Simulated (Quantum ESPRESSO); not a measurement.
# Carriers in GaAs (3C polytype, cell built by hand), part 5 of 6

Aim: where do the bands of GaAs (3C polytype, cell built by hand) have their extrema, how heavy are electrons and holes, and what Seebeck coefficient follows?

Quantum ESPRESSO 7.5; DFT PBEsol, scalar-relativistic, plane waves, GBRV ultrasoft pseudopotentials.

So far, gap on the ground-state mesh (eV): step 2 (a first look on a coarse mesh) 0.446; step 3 (relaxation) 0.442. The relaxed cell has a = 5.656 Å (conventional setting).

## Step 7: Locating the extrema

An extremum need not lie on a mesh point. Small steps around each candidate give slope and curvature, and a Newton step moves towards the true extremum.

Input file bands.in:

```
&CONTROL
  verbosity = 'high'
  calculation = 'bands'
  prefix      = 'x'
  outdir      = './tmp'
  pseudo_dir  = './pseudo'
/
&SYSTEM
  nbnd = 20
  ibrav       = 0
  nat         = 2
  ntyp        = 2
  ecutwfc     = 45.0
  ecutrho     = 270.0
  occupations = 'fixed'
/
&ELECTRONS
  diago_full_acc = .true.
  diago_thr_init = 1.0d-9
  conv_thr         = 1.0d-12
  mixing_beta      = 0.7
  electron_maxstep = 100
/
ATOMIC_SPECIES
 Ga     69.7230  Ga.upf
 As     74.9216  As.upf
CELL_PARAMETERS angstrom
     0.000000000    2.828000688    2.828000688
     2.828000688    0.000000000    2.828000688
     2.828000688    2.828000688    0.000000000
ATOMIC_POSITIONS crystal
 Ga     0.000000000   0.000000000   0.000000000
 As     0.750000000   0.750000000   0.750000000
K_POINTS crystal
 19
   0.000000000  0.444444444  0.444444444 1
   0.000000000  0.468500706  0.468500706 1
   0.024056261  0.444444444  0.468500706 1
   0.024056261  0.468500706  0.444444444 1
   0.017010345  0.461454790  0.478465135 1
  -0.017010345  0.461454790  0.444444444 1
   0.017010345  0.478465135  0.461454790 1
  -0.017010345  0.444444444  0.461454790 1
   0.034020691  0.461454790  0.461454790 1
   0.000000000  0.427434099  0.461454790 1
   0.000000000  0.420388183  0.420388183 1
  -0.024056261  0.444444444  0.420388183 1
  -0.024056261  0.420388183  0.444444444 1
  -0.017010345  0.427434099  0.410423754 1
   0.017010345  0.427434099  0.444444444 1
  -0.017010345  0.410423754  0.427434099 1
   0.017010345  0.444444444  0.427434099 1
  -0.034020691  0.427434099  0.427434099 1
   0.000000000  0.461454790  0.427434099 1
```

Launch:

```console
> OMP_NUM_THREADS=1 mpirun -n 4 pw.x -nk 4 -in bands.in > bands.out
```

What it wrote:

```text
[banner, memory and clock lines left out]
Program PWSCF v.7.5

     Atomic positions and unit cell read from directory:
     ./tmp/x.save/

     Message from routine setup:
     using ibrav=0 with symmetry is DISCOURAGED, use correct ibrav instead

     G-vector sticks info

     bravais-lattice index     =            0
     lattice parameter (alat)  =       7.5578  a.u.
     unit-cell volume          =     305.2566 (a.u.)^3
     number of atoms/cell      =            2
     number of atomic types    =            2
     number of electrons       =        24.00
     number of Kohn-Sham states=           20
     kinetic-energy cutoff     =      45.0000  Ry
     charge density cutoff     =     270.0000  Ry
     Exchange-correlation= SLA  PW   PSX  PSC
                           (   1   4  10   8   0   0   0)

     celldm(1)=   7.557765  celldm(2)=   0.000000  celldm(3)=   0.000000
     celldm(4)=   0.000000  celldm(5)=   0.000000  celldm(6)=   0.000000

     crystal axes: (cart. coord. in units of alat)
               a(1) = (   0.000000   0.707107   0.707107 )
               a(2) = (   0.707107   0.000000   0.707107 )
               a(3) = (   0.707107   0.707107   0.000000 )

     reciprocal axes: (cart. coord. in units 2 pi/alat)
               b(1) = ( -0.707107  0.707107  0.707107 )
               b(2) = (  0.707107 -0.707107  0.707107 )
               b(3) = (  0.707107  0.707107 -0.707107 )

     PseudoPot. # 1 for Ga read from file:
     ./pseudo/Ga.upf
     Pseudo is Ultrasoft + core correction, Zval = 19.0
     Using radial grid of  871 points,  6 beta functions with:
                l(1) =   0
                l(2) =   0
                l(3) =   1
                l(4) =   1
                l(5) =   2
                l(6) =   2
     Q(r) pseudized with  8 coefficients,  rinner =    1.250   1.250   1.250
                                                       1.250   1.250

     PseudoPot. # 2 for As read from file:
     ./pseudo/As.upf
     Pseudo is Ultrasoft + core correction, Zval =  5.0
     Using radial grid of  875 points,  6 beta functions with:
                l(1) =   0
                l(2) =   0
                l(3) =   1
                l(4) =   1
                l(5) =   2
                l(6) =   2
     Q(r) pseudized with  8 coefficients,  rinner =    1.300   1.300   1.300
                                                       1.300   1.300

     atomic species   valence    mass     pseudopotential
     Ga               19.00    69.72300     Ga( 1.00)
     As                5.00    74.92160     As( 1.00)

     24 Sym. Ops. (no inversion) found

   Cartesian axes

     site n.     atom                  positions (alat units)
         1        Ga     tau(   1) = (   0.0000000   0.0000000   0.0000000  )
         2        As     tau(   2) = (   1.0606602   1.0606602   1.0606602  )

   Crystallographic axes

     site n.     atom                  positions (cryst. coord.)
         1        Ga     tau(   1) = (  0.0000000  0.0000000  0.0000000  )
         2        As     tau(   2) = (  0.7500000  0.7500000  0.7500000  )

     number of k points=    19
                       cart. coord. in units 2pi/alat
        k(    1) = (   0.6285394   0.0000000  -0.0000000), wk =   0.1052632
        k(    2) = (   0.6625601  -0.0000000   0.0000000), wk =   0.1052632
        k(    3) = (   0.6285394   0.0340207  -0.0000000), wk =   0.1052632
        k(    4) = (   0.6285394  -0.0000000   0.0340207), wk =   0.1052632
        k(    5) = (   0.6525956   0.0240563   0.0000000), wk =   0.1052632
        k(    6) = (   0.6525956  -0.0240563   0.0000000), wk =   0.1052632
        [...]

                       cryst. coord.
        k(    1) = (  -0.0000000   0.4444444   0.4444444), wk =   0.1052632
        k(    2) = (  -0.0000000   0.4685007   0.4685007), wk =   0.1052632
        k(    3) = (   0.0240563   0.4444444   0.4685007), wk =   0.1052632
        k(    4) = (   0.0240563   0.4685007   0.4444444), wk =   0.1052632
        k(    5) = (   0.0170103   0.4614548   0.4784651), wk =   0.1052632
        k(    6) = (  -0.0170103   0.4614548   0.4444444), wk =   0.1052632
        [...]

     Dense  grid:    22995 G-vectors     FFT dimensions: (  40,  40,  40)

     Smooth grid:    12387 G-vectors     FFT dimensions: (  36,  36,  36)

     Dynamical RAM for                 wfc:       0.47 MB

     Dynamical RAM for     wfc (w. buffer):       0.47 MB

     Dynamical RAM for           str. fact:       0.70 MB

     Dynamical RAM for           local pot:       0.00 MB

     Dynamical RAM for          nlocal pot:       0.85 MB

     Dynamical RAM for                qrad:       2.64 MB

     Dynamical RAM for          rho,v,vnew:       2.52 MB

     Dynamical RAM for           G-vectors:       1.41 MB

     Dynamical RAM for          h,s,v(r/c):       0.07 MB

     Dynamical RAM for          <psi|beta>:       0.01 MB

     Dynamical RAM for                 psi:       0.95 MB

     Dynamical RAM for                hpsi:       0.95 MB

     Dynamical RAM for                spsi:       0.95 MB

     Dynamical RAM for      wfcinit/wfcrot:       0.96 MB

     Dynamical RAM for           addusdens:      16.66 MB

     The potential is recalculated from file :
     ./tmp/x.save/charge-density

     Starting wfcs are   16 randomized atomic wfcs +    4 random wfcs

     Band Structure Calculation
     Davidson diagonalization with overlap

     Computing kpt #:     1  of     5 on this pool

     Computing kpt #:     2  of     5 on this pool

     Computing kpt #:     3  of     5 on this pool

     Computing kpt #:     4  of     5 on this pool

     Computing kpt #:     5  of     5 on this pool

     ethr =  1.00E-09,  avg # of iterations = 59.6

     End of band structure calculation

          k = 0.6285 0.0000-0.0000 (  1576 PWs)   bands (ev):

   -86.9838 -86.9838 -86.9837  -7.7073  -7.5473  -7.5473  -7.5407  -7.5022
    -3.2413   0.5035   4.5013   4.5013   8.4545   8.8796  16.9074  16.9074
    17.5756  20.3096  20.6181  20.9714

          k = 0.6626-0.0000 0.0000 (  1584 PWs)   bands (ev):

   -86.9839 -86.9839 -86.9838  -7.7091  -7.5462  -7.5462  -7.5413  -7.5020
    -3.1417   0.3648   4.4666   4.4666   8.4720   8.7737  17.1575  17.1575
    17.8546  20.4785  20.5211  20.6738

          k = 0.6285 0.0340-0.0000 (  1568 PWs)   bands (ev):

   -86.9838 -86.9836 -86.9836  -7.7071  -7.5477  -7.5475  -7.5403  -7.5024
    -3.2390   0.5053   4.4738   4.4862   8.5044   8.9240  16.6808  16.8918
    17.6945  20.2507  20.3877  20.9899

          k = 0.6285-0.0000 0.0340 (  1568 PWs)   bands (ev):

   -86.9838 -86.9836 -86.9836  -7.7071  -7.5477  -7.5475  -7.5403  -7.5024
    -3.2390   0.5053   4.4738   4.4862   8.5044   8.9240  16.6808  16.8918
    17.6945  20.2507  20.3877  20.9899

     [... levels at further points cut ...]
          k = 0.6285-0.0241 0.0241 (  1567 PWs)   bands (ev):

   -86.9837 -86.9836 -86.9835  -7.7071  -7.5478  -7.5474  -7.5403  -7.5024
    -3.2390   0.5052   4.4512   4.5093   8.5005   8.9272  16.7237  16.8417
    17.7016  20.2826  20.3574  20.9568

     XML data file, pseudopotentials, collected wavefunctions
```

The job ended after 3.4 s (4 MPI ranks of Arm Neoverse V2, shared host; peak memory 0.08 GiB).

## Step 8: Search between mesh points

Input file bands.in:

```
&CONTROL
  verbosity = 'high'
  calculation = 'bands'
  prefix      = 'x'
  outdir      = './tmp'
  pseudo_dir  = './pseudo'
/
&SYSTEM
  nbnd = 20
  ibrav       = 0
  nat         = 2
  ntyp        = 2
  ecutwfc     = 45.0
  ecutrho     = 270.0
  occupations = 'fixed'
/
&ELECTRONS
  diago_full_acc = .true.
  diago_thr_init = 1.0d-9
  conv_thr         = 1.0d-12
  mixing_beta      = 0.7
  electron_maxstep = 100
/
ATOMIC_SPECIES
 Ga     69.7230  Ga.upf
 As     74.9216  As.upf
CELL_PARAMETERS angstrom
     0.000000000    2.828000688    2.828000688
     2.828000688    0.000000000    2.828000688
     2.828000688    2.828000688    0.000000000
ATOMIC_POSITIONS crystal
 Ga     0.000000000   0.000000000   0.000000000
 As     0.750000000   0.750000000   0.750000000
K_POINTS crystal
 19
   0.000000000  0.431435263  0.431435263 1
   0.000000000  0.439454016  0.439454016 1
   0.008018754  0.431435263  0.439454016 1
   0.008018754  0.439454016  0.431435263 1
   0.005670115  0.437105378  0.442775493 1
  -0.005670115  0.437105378  0.431435263 1
   0.005670115  0.442775493  0.437105378 1
  -0.005670115  0.431435263  0.437105378 1
   0.011340230  0.437105378  0.437105378 1
   0.000000000  0.425765147  0.437105378 1
   0.000000000  0.423416509  0.423416509 1
  -0.008018754  0.431435263  0.423416509 1
  -0.008018754  0.423416509  0.431435263 1
  -0.005670115  0.425765147  0.420095032 1
   0.005670115  0.425765147  0.431435263 1
  -0.005670115  0.420095032  0.425765147 1
   0.005670115  0.431435263  0.425765147 1
  -0.011340230  0.425765147  0.425765147 1
   0.000000000  0.437105378  0.425765147 1
```

What it wrote:

```text
[banner, memory and clock lines left out]
Program PWSCF v.7.5

     Atomic positions and unit cell read from directory:
     ./tmp/x.save/

     Message from routine setup:
     using ibrav=0 with symmetry is DISCOURAGED, use correct ibrav instead

     G-vector sticks info

     bravais-lattice index     =            0
     lattice parameter (alat)  =       7.5578  a.u.
     unit-cell volume          =     305.2566 (a.u.)^3
     number of atoms/cell      =            2
     number of atomic types    =            2
     number of electrons       =        24.00
[...]
17.5058  20.2587  20.6464  21.0476

          k = 0.6101 0.0113 0.0000 (  1564 PWs)   bands (ev):

[...]
17.4100  20.1755  20.6478  21.1791

          k = 0.6101 0.0000 0.0113 (  1564 PWs)   bands (ev):

[...]
17.4100  20.1755  20.6478  21.1791

     [... levels at further points cut ...]
          k = 0.6101-0.0080 0.0080 (  1568 PWs)   bands (ev):

   -86.9837 -86.9837 -86.9836  -7.7059  -7.5481  -7.5481  -7.5402  -7.5025
    -3.3124   0.6052   4.5225   4.5289   8.4568   8.9556  16.7099  16.7299
    17.4102  20.1755  20.6484  21.1703

     XML data file, pseudopotentials, collected wavefunctions
```

It took 3.5 s on 4 MPI ranks; peak memory 0.09 GiB.

(Part 5 of 6 ends here.)

[Launcher and loader lines and one remark on files are left out of these logs.]

[Logs are printed without paths, hosts, clocks, repeated set-up lines and the standing remarks that a program may print on its own settings, such as how far it seeks lower states.]

[Hosts, paths, dates, database ids (printed as entryN), source tags and the programs' standing remarks are cut or masked in the printed files.]
